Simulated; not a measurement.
# Simulated STM of Mg(0001)-(2x2)-Gd, hcp site, part 4 of 5

What would an STM show on Mg(0001)-(2x2)-Gd, hcp site at several biases?

Plane-wave DFT, PBE-D3(BJ), built-in PAW (the session's first sound run).

So far, work function, upper face (eV): step 2 (relaxing the slab, PBE D3(BJ)) 2.55; step 3 (band densities for the images, PBE D3(BJ)) 2.50; step 4 (another functional: hamiltonian.xc = "r2scan") 2.56.

**5. Another functional: hamiltonian.xc = "rpbe"**

This step: plane-wave DFT, RPBE, built-in PAW; Tersoff-Hamann images, but for the change named below.

The geometry is kept and the functional is RPBE; other changes against the main runs: but for the change named below files and no dispersion term, which doesn't act on the electrons.

input.yaml reads:

```yaml
crystal:
  lattice:
    - [6.42, 0.0, 0.0]
    - [3.21, 5.5598830923, 0.0]
    - [0.0, 0.0, 27.7137742284]
  atoms:
    - { symbol: Mg, position: [0.3333333333, 0.3333333333, 0.3067066914] }
    - { symbol: Mg, position: [0.3333333333, 0.8333333333, 0.3067066914] }
    - { symbol: Mg, position: [0.8333333333, 0.3333333333, 0.3067066914] }
    - { symbol: Mg, position: [0.8333333333, 0.8333333333, 0.3067066914] }
    - { symbol: Mg, position: [0.0, 0.0, 0.4007581179] }
    - { symbol: Mg, position: [0.0, 0.5, 0.4007581179] }
    - { symbol: Mg, position: [0.5, 0.0, 0.4007581179] }
    - { symbol: Mg, position: [0.5, 0.5, 0.4007581179] }
    - { symbol: Mg, position: [0.3333333333, 0.3333333333, 0.4926511725] }
    - { symbol: Mg, position: [0.3288079721, 0.8355960139, 0.4944374043] }
    - { symbol: Mg, position: [0.8355960139, 0.3288079721, 0.4944374043] }
    - { symbol: Mg, position: [0.8355960139, 0.8355960139, 0.4944374043] }
    - { symbol: Mg, position: [0.0, 0.0, 0.6035553437] }
    - { symbol: Mg, position: [-0.0030738278, 0.5015369139, 0.5840390711] }
    - { symbol: Mg, position: [0.5015369139, -0.0030738278, 0.5840390711] }
    - { symbol: Mg, position: [0.5015369139, 0.5015369139, 0.5840390711] }
    - { symbol: Gd, position: [0.3333333333, 0.3333333333, 0.6777701271], spin: 7.0 }
magnetization:
  spin_polarized: true
kpoints:
  mp_grid: { grid: [12, 12, 1] }
hamiltonian:
  xc: rpbe
scf:
  occupations: { method: fermi_dirac, width: 0.05 }
  convergence: { dr2_threshold: 1.0e-09 }
  n_extra_bands: 33
efield:
  axis: 3
  dipole_correction: true
  ramp_position: 0.97
  ramp_width: 0.06
output:
  band_densities: [{ e_range: [-0.4, 0] }, { e_range: [0, 0.4] }]
  write_potential: true
  write_density: true
  volumetric_format: npy
```

Run with:

```bash
$ dft run input.yaml --threads 4 --pin off --max-ram 12288MiB --backend cpu --events-out ev --progress --plain --runs-dir out
```

Numbers of over 12 decimals in the logs are rounded to 6 here.

What it wrote:

```text
[...]
Crystal: 17 atoms, lattice volume = 989.228 Å³
Basis set: ecut = 420 eV, 19437 PW (Γ)
Bands: 122, of which v1, the nominal top of the filled ones, is band 89 counted from 1 (88 counted from 0)
Symmetry: 6 space group operations
k-points: 19 of 144 (time reversal used)
[...]
Starting moments: Σ|m| = 7 μB on 1 of 17 sites
[...]
SCF iter   1: F=—  HF=-40166.937774 eV  |F-HF|=—  |Δ(HF+E_count)|=         —  Δρ=6.44e-3 (↑6.42e-3 ↓6.44e-3)  dr2=1.60e1  dr2_m=7.34e-2  M=6.873 μB ∫|m|=6.991 μB  β_m=1.00  ethr=3.10e-3  p=-0.000 e·Å  D=-1.78e-7 V/Å  ΔV_dip=0.00 eV  dr2_dipole=2.45e0  V_vac-E_F(+/−)=4.47/4.47 eV  ⟨swp⟩=11.8  Hψ=25117  notcnv=0  defer=236
[...]
SCF iter  44: F=-40165.485089 eV  HF=-40165.485089 eV  |F-HF|=1.46e-11  |Δ(HF+E_count)|=  6.55e-11  Δρ=3.66e-8 (↑2.32e-8 ↓3.66e-8)  dr2=5.88e-11  dr2_m=1.14e-12  M=7.717 μB ∫|m|=7.953 μB  ethr=1.00e-12  p=0.247 e·Å  D=4.53e-2 V/Å  ΔV_dip=-1.25 eV  dr2_dipole=1.26e-11  V_vac-E_F(+/−)=2.39/3.65 eV  ⟨swp⟩=1.0  Hψ=9894  notcnv=0
SCF 1 converged in 44 iterations: F = -40165.485089 eV  dr2 = 5.88e-11
[...]
SCF converged after 44 iterations
an eigenvalue changed by more than its tolerance at an iteration that met the thresholds in force, so the SCF went on 1 time: the last check found none over its tolerance
Magnetization: 7.7171 μB (92.8586 up, 85.1414 down)
Absolute magnetization: 7.9538 μB (∫|ρ↑−ρ↓|, with the PAW one-centre terms)
[...]
Per-site moments (μB) at R_I (Å): [(-0.00303538, 1.319268), (9.755564048900806e-5, 1.319268), (9.75556404888149e-5, 1.319268), (9.75556404885758e-5, 1.319268), (0.000903061, 1.309800), (-0.00200728, 1.299237), (-0.00200728, 1.299237), (-0.00200728, 1.299237), (-0.0059339, 1.298748), (0.00096078, 1.279235), (0.00096078, 1.279235), (0.00096078, 1.279235), (-0.011537, 1.342808), (0.025687, 1.279235), (0.025687, 1.279235), (0.025687, 1.279235), (7.026039, 1.320392)]
Free energy (F): -40165.485089 eV
[...]
Internal energy: -40165.366753 eV  (E = F + TS)
E sigma→0 (E₀):  -40165.425921 eV
Entropy (-TS):   -0.118336 eV (-6.961 meV/atom)
Fermi energy:    0.851504 eV
Dipole field:    D = 0.045256 V/Å  (p = 0.247408 e·Å, saw-weighted, corrected)
Work function:   Φ+ = 2.3913 eV   Φ− = 3.6456 eV
[...]
--- Band table (eV; the first three rows and the last of 38) ---
  k-point 0 ↑: bands = [... 85 lower, -0.7413, -0.4645, -0.3577, -0.3577, -0.2482, -0.2482, -0.2030, 0.4431, ... 29 higher]
  k-point 1 ↑: bands = [... 85 lower, -0.6203, -0.5829, -0.5286, -0.2344, -0.0469, 0.0102, 0.0277, 0.3647, ... 29 higher]
  k-point 2 ↑: bands = [... 85 lower, -0.6415, -0.5281, -0.1468, -0.1271, 0.0607, 0.0684, 0.4778, 0.5083, ... 29 higher]
  k-point 18 ↓: bands = [... 85 lower, 1.0098, 1.0192, 1.0543, 1.0674, 1.0730, 1.1384, 1.1420, 1.1880, ... 29 higher]
--- Band densities, each state counted as filled ---
  window                                       electrons  max residual (eV)  cut levels
  e_range: [-0.4, 0]                 2.076389 + 1.652778             2.6e-6           0
  e_range: [0, 0.4]                  2.444444 + 8.284722             3.3e-6           0
```

The job ended after 8 min (4 threads of Arm Neoverse V2, shared host; peak memory 5.8 GiB).

This step gave:

```
energy at zero smearing        : -40165.4259 eV
total moment                   : 7.717 μB
work function, upper face      : 2.391 eV
work function, lower face      : 3.646 eV
dipole along the normal        : 0.2474 e·Å
decay constant at -0.4 V       : 0.6983 Å⁻¹
decay constant at +0.4 V       : 0.6789 Å⁻¹
step between the vacuum levels : -1.254 eV
```

Tip height over the top atom over a1 and a2. Constant current at the density 2.214e-04 e/Å^3, sample bias -0.4 V.

Values in Å, 12 rows by 16 columns, each cell a mean:
```
3.20 3.21 3.24 3.28 3.32 3.37 3.41 3.43 3.44 3.43 3.41 3.37 3.32 3.27 3.23 3.21
3.26 3.27 3.26 3.25 3.23 3.22 3.21 3.20 3.19 3.19 3.19 3.20 3.21 3.22 3.24 3.25
3.36 3.39 3.39 3.37 3.31 3.23 3.15 3.06 2.99 2.95 2.95 3.00 3.07 3.16 3.26 3.32
3.46 3.52 3.55 3.54 3.49 3.40 3.29 3.13 2.98 2.85 2.79 2.84 2.97 3.12 3.28 3.39
3.53 3.62 3.68 3.69 3.67 3.60 3.50 3.34 3.18 2.98 2.84 2.82 2.92 3.10 3.29 3.44
3.57 3.68 3.76 3.80 3.80 3.76 3.69 3.56 3.42 3.22 3.05 2.94 2.96 3.10 3.30 3.46
3.57 3.69 3.80 3.86 3.88 3.87 3.82 3.73 3.62 3.45 3.29 3.13 3.07 3.13 3.29 3.45
3.53 3.66 3.78 3.86 3.90 3.92 3.90 3.83 3.75 3.61 3.47 3.31 3.20 3.18 3.27 3.41
3.46 3.58 3.72 3.81 3.87 3.91 3.91 3.87 3.81 3.71 3.59 3.45 3.31 3.24 3.25 3.35
3.36 3.47 3.60 3.71 3.78 3.84 3.85 3.84 3.81 3.73 3.64 3.52 3.39 3.29 3.24 3.28
3.26 3.34 3.45 3.56 3.64 3.71 3.74 3.75 3.73 3.69 3.62 3.52 3.41 3.31 3.23 3.22
3.20 3.23 3.31 3.38 3.46 3.53 3.57 3.59 3.59 3.57 3.53 3.46 3.38 3.30 3.23 3.20
```
Columns: a1 from 0 to 0.978; rows upwards: a2 from 0 to 0.978.

Tip height over the top atom over a1 and a2. Constant current at the density 2.891e-04 e/Å^3, sample bias -0.4 V, tip polarisation 0.4 along the up spin.

Values in Å, 12 rows by 16 columns, each cell a mean:
```
3.23 3.24 3.26 3.30 3.34 3.38 3.41 3.43 3.44 3.43 3.41 3.38 3.34 3.30 3.26 3.24
3.29 3.29 3.29 3.28 3.26 3.24 3.23 3.21 3.21 3.21 3.21 3.22 3.23 3.24 3.26 3.28
3.38 3.41 3.41 3.38 3.33 3.25 3.17 3.08 3.01 2.97 2.98 3.02 3.10 3.19 3.28 3.34
3.47 3.53 3.56 3.54 3.50 3.41 3.30 3.15 3.01 2.87 2.82 2.87 2.99 3.14 3.29 3.40
3.54 3.62 3.67 3.69 3.66 3.60 3.50 3.35 3.19 3.00 2.87 2.84 2.95 3.11 3.30 3.44
3.57 3.67 3.75 3.79 3.79 3.75 3.68 3.56 3.42 3.23 3.07 2.96 2.99 3.12 3.30 3.46
3.57 3.68 3.78 3.84 3.86 3.85 3.81 3.72 3.61 3.45 3.30 3.15 3.09 3.15 3.30 3.45
3.53 3.65 3.77 3.84 3.88 3.89 3.88 3.82 3.74 3.61 3.48 3.33 3.22 3.20 3.29 3.42
3.46 3.59 3.71 3.80 3.85 3.89 3.89 3.85 3.80 3.70 3.59 3.46 3.33 3.26 3.28 3.36
3.37 3.48 3.61 3.70 3.77 3.82 3.84 3.83 3.79 3.73 3.64 3.53 3.41 3.31 3.26 3.30
3.28 3.36 3.47 3.56 3.64 3.70 3.73 3.74 3.72 3.68 3.62 3.53 3.43 3.33 3.26 3.25
3.23 3.26 3.33 3.40 3.47 3.53 3.56 3.59 3.59 3.56 3.53 3.47 3.40 3.32 3.26 3.23
```
Columns: a1 from 0 to 0.978; rows upwards: a2 from 0 to 0.978.

Tip height over the top atom over a1 and a2. Constant current at the density 7.168e-04 e/Å^3, sample bias +0.4 V.

Ten even steps from '0' (2.84 Å) to '9' (3.98 Å):
```
11122344555555554432211
11122233444444444332221
22222222333333333322222
22222222222222222222222
33333332222111111222233
44444443322110001122334
45555554432110000112344
56666665543210000012345
56777776654321000012345
66778887765432100012345
67788888876543211112345
67889999887654321112345
67889999998765432222345
67789999999876543222345
56789999999887654322345
56788999999987654322234
45678999999988765432234
35677899999988765432223
34567788999988765432222
23456778888887765432222
12345667778877765432211
11234556677776665432211
11123345566666554432211
```
Columns: a1 from 0 to 0.978; rows upwards: a2 from 0 to 0.978.

Tip height over the top atom over a1 and a2. Constant current at the density 7.712e-04 e/Å^3, sample bias +0.4 V, tip polarisation 0.4 along the up spin.

Ten even steps from '_' (2.81 Å) to '@' (3.99 Å):
```
......::::--====++++++****++++++====--::::....
......::::::----========++========----::::::..
::::::::::::::::--------------------::::::::::
::------::::::::::::::::::::::::::::::::::::::
--------------::::::::............::::::::----
==============----::::....______....::::----==
++++++++++++++====--::....________....::--====
++************++++==--::..__________..::--==++
****##########****++==--::..________..::--==++
**######%%%%%%####**++==--::..______..::--==++
**####%%%%%%%%%%%%##****++--::........::--++**
**##%%%%@@@@@@@@%%%%##****==--::......::--==**
**##%%%%@@@@@@@@@@@@%%##**++==--::::::::--==++
**##%%%%@@@@@@@@@@@@@@%%##**++==--::::::--==++
++**##%%@@@@@@@@@@@@@@%%%%##**++==--::::--==++
++**##%%%%@@@@@@@@@@@@@@%%##**++==--::::::--==
==++**##%%@@@@@@@@@@@@@@%%%%##**++==--::::--==
==++**####%%@@@@@@@@@@@@%%%%##**++==--::::::--
--==++**####%%%%@@@@@@@@%%%%##**++==--::::::::
::--==++**####%%%%%%%%%%%%####**++==----::::::
::::--==++****####%%%%%%######**++==----::....
....::--==++++****##########****++==----::....
....::::--====++++************++++==--::::....
```
Columns: a1 from 0 to 0.978; rows upwards: a2 from 0 to 0.978.

The work function comes to 2.39 eV, -0.11 eV from the first level.

**6. A changed input**

This step: plane-wave DFT, PBE-D3(BJ), built-in PAW; Tersoff-Hamann images.

A run with a changed input: it repeats the earlier run that gave the images with kpoints.mp_grid.grid from [12, 12, 1] to [3, 3, 1]; its output block differs too.

Edit input.yaml of step 5 so:

```diff
@@ -26,5 +26,6 @@
 kpoints:
-  mp_grid: { grid: [12, 12, 1] }
+  mp_grid: { grid: [3, 3, 1] }
 hamiltonian:
-  xc: rpbe
+  xc: pbe
+  dispersion: d3bj
 scf:
```

What it wrote:

```text
[...]
Crystal: 17 atoms, lattice volume = 989.228 Å³
Basis set: ecut = 420 eV, 19437 PW (Γ)
Bands: 122, of which v1, the nominal top of the filled ones, is band 89 counted from 1 (88 counted from 0)
Symmetry: 6 space group operations
k-points: 3 of 9 (time reversal used)
[...]
Starting moments: Σ|m| = 7 μB on 1 of 17 sites
[...]
SCF iter   1: F=—  HF=-40114.227436 eV  |F-HF|=—  |Δ(HF+E_count)|=         —  Δρ=6.53e-3 (↑6.53e-3 ↓6.47e-3)  dr2=2.26e1  dr2_m=6.80e-2  M=6.876 μB ∫|m|=6.978 μB  β_m=1.00  ethr=3.10e-3  p=-0.000 e·Å  D=-1.78e-7 V/Å  ΔV_dip=0.00 eV  dr2_dipole=2.71e0  V_vac-E_F(+/−)=4.56/4.56 eV  ⟨swp⟩=11.5  Hψ=4176  notcnv=0  defer=16
[...]
SCF iter  26: F=-40112.414780 eV  HF=-40112.414780 eV  |F-HF|=3.86e-10  |Δ(HF+E_count)|=  1.46e-11  Δρ=1.53e-7 (↑2.11e-8 ↓1.53e-7)  dr2=2.92e-10  dr2_m=5.61e-11  M=9.003 μB ∫|m|=9.029 μB  ethr=1.00e-12  p=0.202 e·Å  D=3.70e-2 V/Å  ΔV_dip=-1.03 eV  dr2_dipole=3.00e-11  V_vac-E_F(+/−)=2.59/3.62 eV  ⟨swp⟩=16.7  Hψ=2889  notcnv=0
SCF 1 converged in 26 iterations: F = -40112.414780 eV  dr2 = 2.92e-10
[...]
Symmetry: 3 space group operations
[...]
SCF iter   1: F=—  HF=-40112.414780 eV  |F-HF|=—  |Δ(HF+E_count)|=         —  Δρ=1.53e-7 (↑2.16e-8 ↓1.53e-7)  dr2=2.93e-10  dr2_m=5.58e-11  M=9.003 μB ∫|m|=9.029 μB  ethr=1.00e-12  p=0.202 e·Å  D=3.70e-2 V/Å  ΔV_dip=-1.03 eV  dr2_dipole=3.01e-11  V_vac-E_F(+/−)=2.59/3.62 eV  ⟨swp⟩=1.0  Hψ=2773  notcnv=0
efield: sawtooth ramp at fractional position 0.9700 (kept from the solve that this one continues, or follows in the run), width 0.0600; the density the first Hamiltonian is built on has a dipole p = 0.202 e·Å; the dipole correction subtracts the counter field D = 3.70e-2 V/Å, which shifts the + side's vacuum level by -1.03 eV against the − side's; the planar-averaged density in the ramp window peaks in size at 1.2e-6 e/Å³
[...]
SCF iter   2: F=—  HF=-40112.417226 eV  |F-HF|=—  |Δ(HF+E_count)|=   2.45e-3  Δρ=1.92e-3 (↑2.00e-4 ↓1.92e-3)  dr2=3.85e-2  dr2_m=7.95e-3  M=8.940 μB ∫|m|=8.967 μB  ethr=5.62e-7  p=0.196 e·Å  D=3.58e-2 V/Å  ΔV_dip=-0.99 eV  dr2_dipole=1.19e-3  V_vac-E_F(+/−)=2.61/3.60 eV  ⟨swp⟩=1.0  Hψ=2355  notcnv=0
[...]
SCF iter  10: F=-40112.414780 eV  HF=-40112.414780 eV  |F-HF|=1.46e-10  |Δ(HF+E_count)|=  3.57e-10  Δρ=2.61e-8 (↑2.47e-9 ↓2.61e-8)  dr2=1.34e-11  dr2_m=1.46e-12  M=9.003 μB ∫|m|=9.029 μB  ethr=1.00e-12  p=0.202 e·Å  D=3.70e-2 V/Å  ΔV_dip=-1.03 eV  dr2_dipole=2.79e-13  V_vac-E_F(+/−)=2.59/3.62 eV  ⟨swp⟩=1.0  Hψ=1488  notcnv=0
an SCF along what the orbitals of the run's state read of its open shells (or to have them read: on a GPU, or by another smearing), with 3 of the crystal's symmetry operations given up, reached no lower state that the run goes on to. This is no proof of a minimum
[...]
SCF converged after 26 iterations
Magnetization: 9.0026 μB (93.5013 up, 84.4987 down)
Absolute magnetization: 9.0295 μB (∫|ρ↑−ρ↓|, with the PAW one-centre terms)
[...]
Per-site moments (μB) at R_I (Å): [(0.029558, 1.319268), (0.038422, 1.319268), (0.038422, 1.319268), (0.038422, 1.319268), (0.042314, 1.309800), (0.031573, 1.299237), (0.031573, 1.299237), (0.031573, 1.299237), (0.021578, 1.298748), (0.031753, 1.279235), (0.031753, 1.279235), (0.031753, 1.279235), (0.018766, 1.342808), (0.040012, 1.279235), (0.040012, 1.279235), (0.040012, 1.279235), (7.099179, 1.320392)]
Free energy (F): -40112.414780 eV
[...]
Internal energy: -40112.220211 eV  (E = F + TS)
E sigma→0 (E₀):  -40112.317496 eV
Entropy (-TS):   -0.194569 eV (-11.445 meV/atom)
Fermi energy:    0.785144 eV
Dipole field:    D = 0.037022 V/Å  (p = 0.202393 e·Å, saw-weighted, corrected)
Work function:   Φ+ = 2.5935 eV   Φ− = 3.6195 eV
[...]
--- Band table (eV; the first three rows and the last of 6) ---
  k-point 0 ↑: bands = [... 85 lower, -0.9171, -0.6602, -0.5500, -0.5500, -0.4736, -0.4736, -0.4223, 0.3155, ... 29 higher]
  k-point 1 ↑: bands = [... 85 lower, -1.4872, -0.5106, -0.3904, -0.3673, -0.2304, 0.5958, 0.6533, 0.7306, ... 29 higher]
  k-point 2 ↑: bands = [... 85 lower, -0.7792, -0.7453, 0.2966, 0.3143, 0.3211, 0.4471, 0.6884, 0.6981, ... 29 higher]
  k-point 2 ↓: bands = [... 85 lower, 0.9209, 0.9282, 0.9497, 0.9678, 0.9753, 1.0230, 1.0407, 1.0522, ... 29 higher]
--- Band densities, each state counted as filled ---
  window                                       electrons  max residual (eV)  cut levels
  e_range: [-0.4, 0]                 3.333333 + 1.111111             2.4e-6           0
  e_range: [0, 0.4]                 2.111111 + 10.000000             3.0e-6           0
```

The job ended after 3.8 min (4 threads; peak memory 2.9 GiB).

```tsv
quantity	this run	earlier run	difference
work function, upper face (eV)	2.593	2.504	0.090
work function, lower face (eV)	3.620	3.703	-0.083
dipole along the normal (e·Å)	0.2024	0.2365	-0.034
total moment (μB)	9.003	7.633	1.4
decay constant at -0.4 V (Å⁻¹)	0.7843	0.7486	0.036
corrugation at -0.4 V, setpoint from 3.5 Å (Å)	1.195	1.035	0.16
corrugation at -0.4 V, setpoint from 3.5 Å, polarised tip (Å)	1.153	0.9820	0.17
decay constant at +0.4 V (Å⁻¹)	0.7904	0.7279	0.062
corrugation at +0.4 V, setpoint from 3.5 Å (Å)	1.160	0.9840	0.18
```

What moves beyond 0.01 in its unit (for the dipole 0.5 % and 5e-5 e·Å, for corrugations under 0.1 Å a tenth of their size): total moment (+1.37 μB), dipole along the normal (-0.0341 e·Å), corrugation at +0.4 V, setpoint from 3.5 Å (+0.176 Å), corrugation at -0.4 V, setpoint from 3.5 Å, polarised tip (+0.171 Å) and corrugation at -0.4 V, setpoint from 3.5 Å (+0.16 Å), among others.

The change shows in the results, which are not taken further.

[end of part 4 of 5]

[Logs are printed without paths, hosts, clocks, repeated set-up lines and the standing remarks that a program may print on its own settings, such as how far it seeks lower states.]

[Hosts, paths, dates, database ids (printed as entryN), source tags and the programs' standing remarks are cut or masked in the printed files.]
